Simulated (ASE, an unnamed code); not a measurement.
## TiO2(101) slab with HCOO (88 atoms): a reference run and its variants

The cell holds 88 atoms: 24 Ti, 56 O, 4 C and 4 H. Cell: a = 11.355 Å, b = 10.239 Å, c = 23.509 Å, α = 90.0°, β = 90.0°, γ = 90.0°. It derives from TiO2 (anatase). Anatase TiO2 (cell 3.785, 3.785, 9.514, 90, 90, 90), (101) slab of 2 repeat layers, 3 x 1 surface cells, 14 Å of vacuum; atoms within 2.11 Å of the bottom held; 4 HCOO on bridge sites; displaced by a Gaussian of 0.03 Å. Regions: slab, 72 atoms (24 Ti and 48 O); HCOO adsorbates, 16 atoms (4 C, 8 O and 4 H). Vacuum lies along c.

Geometry: as in the input.

Reference run: Kohn-Sham DFT, PBE+D3(BJ), PAW (set soft_2), plane waves (unnamed code), cutoff 420 eV, Γ point, gaussian smearing of 0.025 eV.

```
r.m.s. force component                           : 1.55 eV/Å
spacing of highest filled and lowest empty level : 0.0303 eV
SCF cycles                                       : 46
time                                             : 77 s on 4 threads of Intel Xeon Platinum 8375C at 2.90GHz (Ice Lake), shared host
```

**Question.** The same geometry is run again with each of these changes. How far do the results move, and how long does each run take?
- k-mesh 2×2×1
- functional r2SCAN+D3(BJ) (500 eV)
- isolated slab (cell lengthened by the program)
- cutoff 250 eV
- basis.precision = "f64" and scf.eigensolver.kind = "davidson"

Each row is set against the plane-wave reference (Kohn-Sham DFT, PBE+D3(BJ), PAW (set soft_2), plane waves; r.m.s. force component 1.55 eV/Å). Energies are set beside the reference only for runs with its functional, potentials and electron count. Times are for 4 threads of Intel Xeon Platinum 8375C at 2.90GHz (Ice Lake), shared host. The reference's time includes grids, which some other runs skip.

| run | Δ force, r.m.s. (meV/Å) | share of r.m.s. force (%) | Δ energy (meV/atom) | cycles | time | host memory (GiB) |
| --- | --- | --- | --- | --- | --- | --- |
| reference | - | - | - | 46 | 77 s | 3.4 |
| k-mesh 2×2×1 | 24.2 | 1.56 | 1.94 | 68 | 7 min | 6.8 |
| functional r2SCAN+D3(BJ) (500 eV) | 159 | 10.2 | - | 62 | 4.9 min | 7.4 |
| isolated slab (cell lengthened by the program) | 2.87 | 0.185 | 0.190 | 49 | 2.6 min | 5.8 |
| cutoff 250 eV | 229 | 14.8 | 1452 | 45 | 43 s | 1.8 |
| basis.precision = "f64" and scf.eigensolver.kind = "davidson" | 0.023 | 0.0015 | 0 | 43 | 2.6 min | 3.4 |

The change to functional r2SCAN+D3(BJ) (500 eV) moves the forces by 159 meV/Å r.m.s. (10 %). Among numerical settings the force difference runs from 0.023 meV/Å (basis.precision = "f64" and scf.eigensolver.kind = "davidson") to 229 meV/Å (cutoff 250 eV). The tighter setting k-mesh 2×2×1 moves forces by 1.6 %, so the reference isn't converged in that respect. The main run has no spin polarisation, so moments on Ti can't form in it, and no Hubbard term.

[Logs are printed without paths, hosts, clocks, repeated set-up lines and the standing remarks that a program may print on its own settings, such as how far it seeks lower states.]

[Hosts, paths, dates, database ids (printed as entryN), source tags and the programs' standing remarks are cut or masked in the printed files.]
